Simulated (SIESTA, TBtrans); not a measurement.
# Transport through 13 atomic layers of GaAs(001), As-terminated, between Pt(100) leads (relaxed at zero bias, lead layers held)

Aim: how much does the transmission of 13 atomic layers of GaAs(001), As-terminated, between Pt(100) leads (relaxed at zero bias, lead layers held) hang on the level of theory, and what does each level cost? The current runs along the third cell vector; the first and last atoms are layers of the leads.

Program: SIESTA 5.4.2 and TBtrans 5.4.2. Level of theory: PBE, numerical atomic orbitals (DZP), PseudoDojo norm-conserving files converted to PSML; other levels are named step by step, in the first sound run; inputs show where later runs differ. Results are calculated unless marked as measured.

### 1. Starting point

The cell holds 39 atoms: 26 Pt, 7 As and 6 Ga. Cell: a = 3.970 Å, b = 3.970 Å, c = 44.887 Å, α = 90.0°, β = 90.0°, γ = 90.0°. Regions: left electrode layer, 8 atoms (8 Pt); scattering region, 23 atoms (10 Pt, 7 As and 6 Ga); right electrode layer, 8 atoms (8 Pt). The structure's axis is c.

### 2. Relaxation with the leads held

Contact distances set the coupling to the leads, so they are relaxed before any transport step; the lead layers are held so that they stay copies of the electrode cell.

Contents of RELAX.fdf:

```
SystemLabel RELAX
NumberOfAtoms 39
NumberOfSpecies 3
%block ChemicalSpeciesLabel
  1 78 Pt
  2 33 As
  3 31 Ga
%endblock ChemicalSpeciesLabel
LatticeConstant 1.0 Ang
%block LatticeVectors
  3.970000 0.000000 0.000000
  0.000000 3.970000 0.000000
  0.000000 0.000000 44.886653
%endblock LatticeVectors
AtomicCoordinatesFormat Ang
%block AtomicCoordinatesAndAtomicSpecies
  0.000000 0.000000 0.992500 1
  1.985000 1.985000 0.992500 1
  1.985000 0.000000 2.977500 1
  0.000000 1.985000 2.977500 1
  0.000000 0.000000 4.962500 1
  1.985000 1.985000 4.962500 1
  1.985000 0.000000 6.947500 1
  0.000000 1.985000 6.947500 1
  0.000000 0.000000 8.932500 1
  1.985000 1.985000 8.932500 1
  1.985000 0.000000 10.917500 1
  0.000000 1.985000 10.917500 1
  0.000000 0.000000 12.642804 2
  1.985000 0.000000 14.110808 3
  1.985000 1.985000 15.578812 2
  0.000000 1.985000 17.046816 3
  0.000000 0.000000 18.514819 2
  1.985000 0.000000 19.982823 3
  1.985000 1.985000 21.450827 2
  0.000000 1.985000 22.918830 3
  0.000000 0.000000 24.386834 2
  1.985000 0.000000 25.854838 3
  1.985000 1.985000 27.322842 2
  0.000000 1.985000 28.790845 3
  0.000000 0.000000 30.258849 2
  1.985000 0.000000 31.984153 1
  0.000000 1.985000 31.984153 1
  0.000000 0.000000 33.969153 1
  1.985000 1.985000 33.969153 1
  1.985000 0.000000 35.954153 1
  0.000000 1.985000 35.954153 1
  0.000000 0.000000 37.939153 1
  1.985000 1.985000 37.939153 1
  1.985000 0.000000 39.924153 1
  0.000000 1.985000 39.924153 1
  0.000000 0.000000 41.909153 1
  1.985000 1.985000 41.909153 1
  1.985000 0.000000 43.894153 1
  0.000000 1.985000 43.894153 1
%endblock AtomicCoordinatesAndAtomicSpecies
XC.Functional GGA
XC.Authors PBE
PAO.BasisSize DZP
PAO.EnergyShift 0.01 Ry
PAO.SplitNorm 0.15
Mesh.Cutoff 200 Ry
ElectronicTemperature 1200 K
Spin non-polarized
MaxSCFIterations 100
SCF.MustConverge false
SCF.DM.Tolerance 0.001
SCF.H.Tolerance 0.01 eV
SCF.Mixer.Method Pulay
SCF.Mixer.Weight 0.1
SCF.Mixer.History 8
WriteMullikenPop 1
%block kgrid.MonkhorstPack
  4 0 0 0.0
  0 4 0 0.0
  0 0 1 0.0
%endblock kgrid.MonkhorstPack
MD.TypeOfRun Broyden
MD.Steps 14
MD.MaxForceTol 0.1 eV/Ang
MD.MaxDispl 0.15 Ang
Geometry.Must.Converge false
WriteForces true
WriteMDXmol true
%block Geometry.Constraints
  atom [1 -- 8]
  atom [32 -- 39]
%endblock Geometry.Constraints
```

Command:

```
$ OMP_NUM_THREADS=1 mpirun -n 8 siesta RELAX.fdf > relax.out
```

What it wrote:

```text
[set-up: chosen lines alone; mixer, timer, moment and ruler lines and repeats of a warning are left out throughout]
                           *  WELCOME TO SIESTA  *
reinit: Reading from file RELAX.fdf
reinit: System Label: RELAX
Semicore shell(s) with  8 electrons included in the valence for Pt
Semicore shell(s) with 10 electrons included in the valence for As
Semicore shell(s) with 10 electrons included in the valence for Ga
%block PAO.Basis                 # Define Basis set
# WARNING: This information might be incomplete!
Pt                    5                    # Species label, number of l-shells
 n=5   0   1                         # n, l, Nzeta
   2.496
   1.000
 n=6   0   2                         # n, l, Nzeta
   6.393      4.658
   1.000      1.000
 n=5   1   1                         # n, l, Nzeta
   2.949
   1.000
 n=6   1   1                         # n, l, Nzeta
   6.393
   1.000
 n=5   2   2                         # n, l, Nzeta
   4.859      3.270
   1.000      1.000
As                    4                    # Species label, number of l-shells
 n=4   0   2                         # n, l, Nzeta
   4.878      3.442
   1.000      1.000
 n=4   1   2                         # n, l, Nzeta
   6.330      4.543
   1.000      1.000
 n=3   2   1                         # n, l, Nzeta
   2.547
   1.000
 n=4   2   1                         # n, l, Nzeta
   6.330
   1.000
Ga                    4                    # Species label, number of l-shells
 n=4   0   2                         # n, l, Nzeta
   5.761      4.135
   1.000      1.000
 n=4   1   2                         # n, l, Nzeta
   7.969      5.866
   1.000      1.000
 n=3   2   1                         # n, l, Nzeta
   3.094
   1.000
 n=4   2   1                         # n, l, Nzeta
   7.969
   1.000
%endblock PAO.Basis
siesta: System type = bulk
initatomlists: Number of atoms, orbitals, and projectors:     39   728  1066
redata: Spin configuration                          = none
redata: Mesh Cutoff                                 =   200.0000 Ry
redata: Max. number of SCF Iter                     =      100
Total number of electrons:   651.000000
siesta: k-grid: Number of k-points = 11
  [ 1 -- 8 ]
  [ 32 -- 39 ]
                        Begin Broyden opt. move =      0
Attempting to read DM from file... Failed...
InitMesh: MESH = 36 x 36 x 384 = 497664
InitMesh: Mesh cutoff (required, used) =   200.000   202.269 Ry
[...]
iscf     Eharris(eV)        E_KS(eV)     FreeEng(eV)     dDmax    Ef(eV) dHmax(eV)
   scf:    1  -105932.945904  -118676.299506  -118677.840129  1.007357 -0.004961567.808748
   scf:    2  3431131.739819  1008222.500999  1008222.194563 94.067130 -9.598053**********
   scf:    3  -123992.313846  -117796.301940  -117796.916480 94.389877 -1.337372361.682629
   scf:    4  -118015.075056  -122616.787813  -122617.977046  1.837837 -2.305000383.277015
   scf:    5  -123639.591391  -124839.850358  -124841.151795  0.491115 -1.780271107.586046
   scf:    6  -124969.210678  -124996.570202  -124998.017573  0.202594 -1.854127 41.376808
   scf:    7  -124994.496517  -125015.156780  -125016.609204  0.054411 -1.865465 21.306668
   scf:    8  -124494.944237  -124852.100139  -124853.541118  0.229870 -2.116938101.937976
   scf:    9  -120332.177828  -123772.088803  -123773.306842  0.402730 -1.744110288.291732
   scf:   10  -125361.586723  -124952.531716  -124953.975594  0.281609 -2.072474 72.850909
   scf:   11  -125019.232569  -125034.755544  -125036.256557  0.167873 -2.368615  8.750575
   scf:   12  -125033.210048  -125038.230230  -125039.746829  0.122422 -2.614197 11.927420
[... 119 or more further cycles, with the geometry moves between them ...]
   scf:    9  -125041.815153  -125041.299437  -125042.819109  0.004014 -2.674850  4.653425
   scf:   10  -125041.463346  -125041.671768  -125043.189819  0.007274 -2.677804  1.476938
   scf:   11  -125041.242131  -125041.509000  -125043.027418  0.003152 -2.676886  3.717239
   scf:   12  -125041.761160  -125041.700867  -125043.219232  0.004324 -2.681366  0.922745
   scf:   13  -125041.713537  -125041.714691  -125043.232250  0.001576 -2.682399  0.326984
   scf:   14  -125041.717216  -125041.717275  -125043.234851  0.000613 -2.682299  0.039025
   scf:   15  -125041.716956  -125041.717195  -125043.234786  0.000216 -2.682223  0.068558
   scf:   16  -125041.717289  -125041.717296  -125043.234874  0.000189 -2.682267  0.027942
   scf:   17  -125041.717215  -125041.717276  -125043.234851  0.000066 -2.682285  0.045214
   scf:   18  -125041.717306  -125041.717306  -125043.234888  0.000060 -2.682242  0.014452
   scf:   19  -125041.717338  -125041.717323  -125043.234887  0.000062 -2.682228  0.016754
   scf:   20  -125041.717328  -125041.717327  -125043.234892  0.000086 -2.682198  0.006119
SCF Convergence by DM+H criterion
max |DM_out - DM_in|         :     0.0000856885
max |H_out - H_in|      (eV) :     0.0061188495
SCF cycle converged after 20 iterations
[...]
siesta: E_KS(eV) =          -125041.7173
[...]
Max    0.055774    constrained
[...]
outcoor: Relaxed atomic coordinates (Ang):
[...]
siesta: Final energy (eV):
siesta:  Band Struct. =  -19691.786921
siesta:       Kinetic =   51135.608320
siesta:       Hartree =  216828.429868
siesta:         Edftu =       0.000000
siesta:       Eso     =       0.000000
siesta:    Ext. field =       0.000000
siesta:         Exch. =  -23325.068086
siesta:         Corr. =   -1431.215305
siesta:     Bulk bias =       0.000000
siesta:   Exch.-corr. =  -24756.283391
siesta:  Ion-electron = -487169.656518
siesta:       Ion-ion =  118920.184394
siesta:       Ekinion =       0.000000
siesta: D3 dispersion =       0.000000
siesta:         Total = -125041.717327
siesta:         Fermi =      -2.682198
[...]
WARNING: BASIS_ENTHALPY and BASIS_HARRIS_ENTHALPY files are deprecated. They will be removed in future releases.
[...]
Job completed
Job completed
```

Elapsed: 19 min, on 8 MPI ranks of Arm Neoverse N1, shared host; peak memory 1.9 GiB.

Step by step:

```
step  energy less that of the first step (eV)
   1                                   0.0000
   2                                  -0.1520
   3                                  -0.3312
   4                                  -0.3379
   5                                  -0.3577
   6                                  -0.3599
```

The atoms that moved most (Å):

```
atom     dx     dy      dz  length
As25  0.000  0.000   0.091   0.091
Pt12  0.000  0.000   0.090   0.090
As13  0.000  0.000  -0.090   0.090
Pt26  0.000  0.000  -0.088   0.088
Pt27  0.000  0.000   0.087   0.087
Pt11  0.000  0.000  -0.084   0.084
Pt29  0.000  0.000   0.050   0.050
Pt10  0.000  0.000  -0.042   0.042
```

Final coordinates:

```xyz
39
Lattice="3.9700 0.0000 0.0000 0.0000 3.9700 0.0000 0.0000 0.0000 44.8867" Properties=species:S:1:pos:R:3 pbc="T T T"
Pt    0.0000    0.0000    0.9925
Pt    1.9850    1.9850    0.9925
Pt    1.9850    0.0000    2.9775
Pt    0.0000    1.9850    2.9775
Pt    0.0000    0.0000    4.9625
Pt    1.9850    1.9850    4.9625
Pt    1.9850    0.0000    6.9475
Pt    0.0000    1.9850    6.9475
Pt    0.0000    0.0000    8.9398
Pt    1.9850    1.9850    8.8906
Pt    1.9850    0.0000   10.8336
Pt    0.0000    1.9850   11.0075
As    0.0000    0.0000   12.5532
Ga    1.9850    0.0000   14.1517
As    1.9850    1.9850   15.6034
Ga    0.0000    1.9850   17.0754
As    0.0000    0.0000   18.5274
Ga    1.9850    0.0000   19.9895
As    1.9850    1.9850   21.4506
Ga    0.0000    1.9850   22.9118
As    0.0000    0.0000   24.3738
Ga    1.9850    0.0000   25.8259
As    1.9850    1.9850   27.2979
Ga    0.0000    1.9850   28.7503
As    0.0000    0.0000   30.3497
Pt    1.9850    0.0000   31.8962
Pt    0.0000    1.9850   32.0712
Pt    0.0000    0.0000   33.9668
Pt    1.9850    1.9850   34.0192
Pt    1.9850    0.0000   35.9754
Pt    0.0000    1.9850   35.9552
Pt    0.0000    0.0000   37.9392
Pt    1.9850    1.9850   37.9392
Pt    1.9850    0.0000   39.9242
Pt    0.0000    1.9850   39.9242
Pt    0.0000    0.0000   41.9092
Pt    1.9850    1.9850   41.9092
Pt    1.9850    0.0000   43.8942
Pt    0.0000    1.9850   43.8942
```

This step gave:

```
free energy                            : -125043.2349 eV
Fermi energy                           : -2.682 eV
orbitals                               : 728
largest force component on a free atom : 0.05577 eV/Å
geometry steps                         : 7
```

The path lists 6 of the run's 7 geometries; the energy of the last one is missing from the table. From the first geometry to the last the energy changes by -0.365 eV.

### 3. Bulk run of the lead

This step: PBE, numerical atomic orbitals (DZP), PseudoDojo norm-conserving files converted to PSML; periodic bulk run (SIESTA 5.4.2).

System of this step: principal layer of the lead. The cell holds 8 atoms: 8 Pt. Cell: a = 3.970 Å, b = 3.970 Å, c = 7.940 Å, α = 90.0°, β = 90.0°, γ = 90.0°. The structure's axis is c.

The half-infinite leads enter through self-energies, which come from the Hamiltonian of one bulk principal layer. This run also gives the lead's Fermi level, to which the junction is matched.

Contents of ELEC.fdf:

```
SystemLabel ELEC
NumberOfAtoms 8
NumberOfSpecies 3
%block ChemicalSpeciesLabel
  1 78 Pt
  2 33 As
  3 31 Ga
%endblock ChemicalSpeciesLabel
LatticeConstant 1.0 Ang
%block LatticeVectors
  3.970000 0.000000 0.000000
  0.000000 3.970000 0.000000
  0.000000 0.000000 7.940000
%endblock LatticeVectors
AtomicCoordinatesFormat Ang
%block AtomicCoordinatesAndAtomicSpecies
  0.000000 0.000000 0.992500 1
  1.985000 1.985000 0.992500 1
  1.985000 0.000000 2.977500 1
  0.000000 1.985000 2.977500 1
  0.000000 0.000000 4.962500 1
  1.985000 1.985000 4.962500 1
  1.985000 0.000000 6.947500 1
  0.000000 1.985000 6.947500 1
%endblock AtomicCoordinatesAndAtomicSpecies
XC.Functional GGA
XC.Authors PBE
PAO.BasisSize DZP
PAO.EnergyShift 0.01 Ry
PAO.SplitNorm 0.15
Mesh.Cutoff 300 Ry
ElectronicTemperature 300 K
Spin non-polarized
MaxSCFIterations 200
SCF.MustConverge true
SCF.DM.Tolerance 0.0001
SCF.H.Tolerance 0.001 eV
SCF.Mixer.Method Pulay
SCF.Mixer.Weight 0.05
SCF.Mixer.History 10
WriteMullikenPop 1
%block kgrid.MonkhorstPack
  8 0 0 0.0
  0 8 0 0.0
  0 0 12 0.0
%endblock kgrid.MonkhorstPack
Diag.ParallelOverK true
TS.HS.Save true
TS.DE.Save true
```

Command:

```
$ OMP_NUM_THREADS=1 mpirun -n 8 siesta ELEC.fdf > periodic.lead.out
```

What it wrote:

```text
[set-up: chosen lines alone; mixer, timer, moment and ruler lines and repeats of a warning are left out throughout]
                           *  WELCOME TO SIESTA  *
reinit: Reading from file ELEC.fdf
reinit: System Label: ELEC
Semicore shell(s) with  8 electrons included in the valence for Pt
Semicore shell(s) with 10 electrons included in the valence for As
Semicore shell(s) with 10 electrons included in the valence for Ga
%block PAO.Basis                 # Define Basis set
# WARNING: This information might be incomplete!
Pt                    5                    # Species label, number of l-shells
 n=5   0   1                         # n, l, Nzeta
   2.496
   1.000
 n=6   0   2                         # n, l, Nzeta
   6.393      4.658
   1.000      1.000
 n=5   1   1                         # n, l, Nzeta
   2.949
   1.000
 n=6   1   1                         # n, l, Nzeta
   6.393
   1.000
 n=5   2   2                         # n, l, Nzeta
   4.859      3.270
   1.000      1.000
As                    4                    # Species label, number of l-shells
 n=4   0   2                         # n, l, Nzeta
   4.878      3.442
   1.000      1.000
 n=4   1   2                         # n, l, Nzeta
   6.330      4.543
   1.000      1.000
 n=3   2   1                         # n, l, Nzeta
   2.547
   1.000
 n=4   2   1                         # n, l, Nzeta
   6.330
   1.000
Ga                    4                    # Species label, number of l-shells
 n=4   0   2                         # n, l, Nzeta
   5.761      4.135
   1.000      1.000
 n=4   1   2                         # n, l, Nzeta
   7.969      5.866
   1.000      1.000
 n=3   2   1                         # n, l, Nzeta
   3.094
   1.000
 n=4   2   1                         # n, l, Nzeta
   7.969
   1.000
%endblock PAO.Basis
siesta: System type = bulk
initatomlists: Number of atoms, orbitals, and projectors:      8   152   256
redata: Spin configuration                          = none
redata: Mesh Cutoff                                 =   300.0000 Ry
redata: Max. number of SCF Iter                     =      200
Total number of electrons:   144.000000
siesta: k-grid: Number of k-points = 424
Attempting to read DM from file... Failed...
InitMesh: MESH = 48 x 48 x 90 = 207360
InitMesh: Mesh cutoff (required, used) =   300.000   355.096 Ry
[...]
iscf     Eharris(eV)        E_KS(eV)     FreeEng(eV)     dDmax    Ef(eV) dHmax(eV)
   scf:    1   -28371.127373   -28402.120645   -28402.149347  1.024533  0.466691  9.488851
   scf:    2   -28409.007988   -28405.614736   -28405.644278  0.077536  0.211273  8.510720
   scf:    3   -28426.274392   -28419.865586   -28419.902505  0.588561 -2.044163  0.101860
   scf:    4   -28419.871325   -28419.872344   -28419.909075  0.014690 -1.982768  0.155258
   scf:    5   -28419.874592   -28419.873744   -28419.911260  0.011533 -2.054573  0.011317
   scf:    6   -28419.873745   -28419.873745   -28419.911264  0.000118 -2.055221  0.009503
   scf:    7   -28419.873738   -28419.873744   -28419.911273  0.000676 -2.060501  0.000355
mix: Pulay -- inversion failed, > SVD [rank/size] 3 / 6
   scf:    8   -28419.873744   -28419.873744   -28419.911273  0.000019 -2.060435  0.000077
SCF Convergence by DM+H criterion
max |DM_out - DM_in|         :     0.0000192685
max |H_out - H_in|      (eV) :     0.0000774600
SCF cycle converged after 8 iterations
[...]
siesta: E_KS(eV) =           -28419.8737
[...]
Max    0.005025    constrained
[...]
siesta: Final energy (eV):
siesta:  Band Struct. =   -4672.665857
siesta:       Kinetic =    8100.713363
siesta:       Hartree =    4254.473955
siesta:         Edftu =       0.000000
siesta:       Eso     =       0.000000
siesta:    Ext. field =       0.000000
siesta:         Exch. =   -4855.865259
siesta:         Corr. =    -313.940213
siesta:     Bulk bias =       0.000000
siesta:   Exch.-corr. =   -5169.805471
siesta:  Ion-electron =  -17576.542011
siesta:       Ion-ion =  -18028.713579
siesta:       Ekinion =       0.000000
siesta: D3 dispersion =       0.000000
siesta:         Total =  -28419.873744
siesta:         Fermi =      -2.060435
[...]
WARNING: BASIS_ENTHALPY and BASIS_HARRIS_ENTHALPY files are deprecated. They will be removed in future releases.
[...]
Mulliken Atomic Populations:
Atom #   charge [q] valence [e]  Species
     1     0.000000   18.000000  Pt
     2    -0.000000   18.000000  Pt
     3     0.000000   18.000000  Pt
     4    -0.000000   18.000000  Pt
     5     0.000000   18.000000  Pt
     6    -0.000000   18.000000  Pt
     7     0.000000   18.000000  Pt
     8    -0.000000   18.000000  Pt
--------------------
 Total     0.000000
[...]
Job completed
Job completed
```

Wall time 24 s (8 MPI ranks); peak memory 1.6 GiB.

Numbers from this step:

- free energy: -28419.9113 eV
- Fermi energy: -2.060 eV
- orbitals: 152
- largest coupling past the next principal layer: 0 eV

SIESTA lists orbital radii in bohr. The longest on the lead's atoms, 6.39 bohr, is 3.38 Å, so two such orbitals overlap up to 6.77 Å; the nearest atoms of layers two apart are 10.12 Å apart. The projectors of the pseudopotentials let the Hamiltonian reach a little farther than the overlap.

The open system couples each principal layer to its neighbours alone. The stored Hamiltonian has no element past the next layer.

(Part 1 of 3 ends here.)

[Logs are printed without paths, hosts, clocks, repeated set-up lines and the standing remarks that a program may print on its own settings, such as how far it seeks lower states.]

[Hosts, paths, dates, database ids (printed as entryN), source tags and the programs' standing remarks are cut or masked in the printed files.]

[The hand estimate by Mott's formula is printed only where it lies within 25 % of the full integral.]
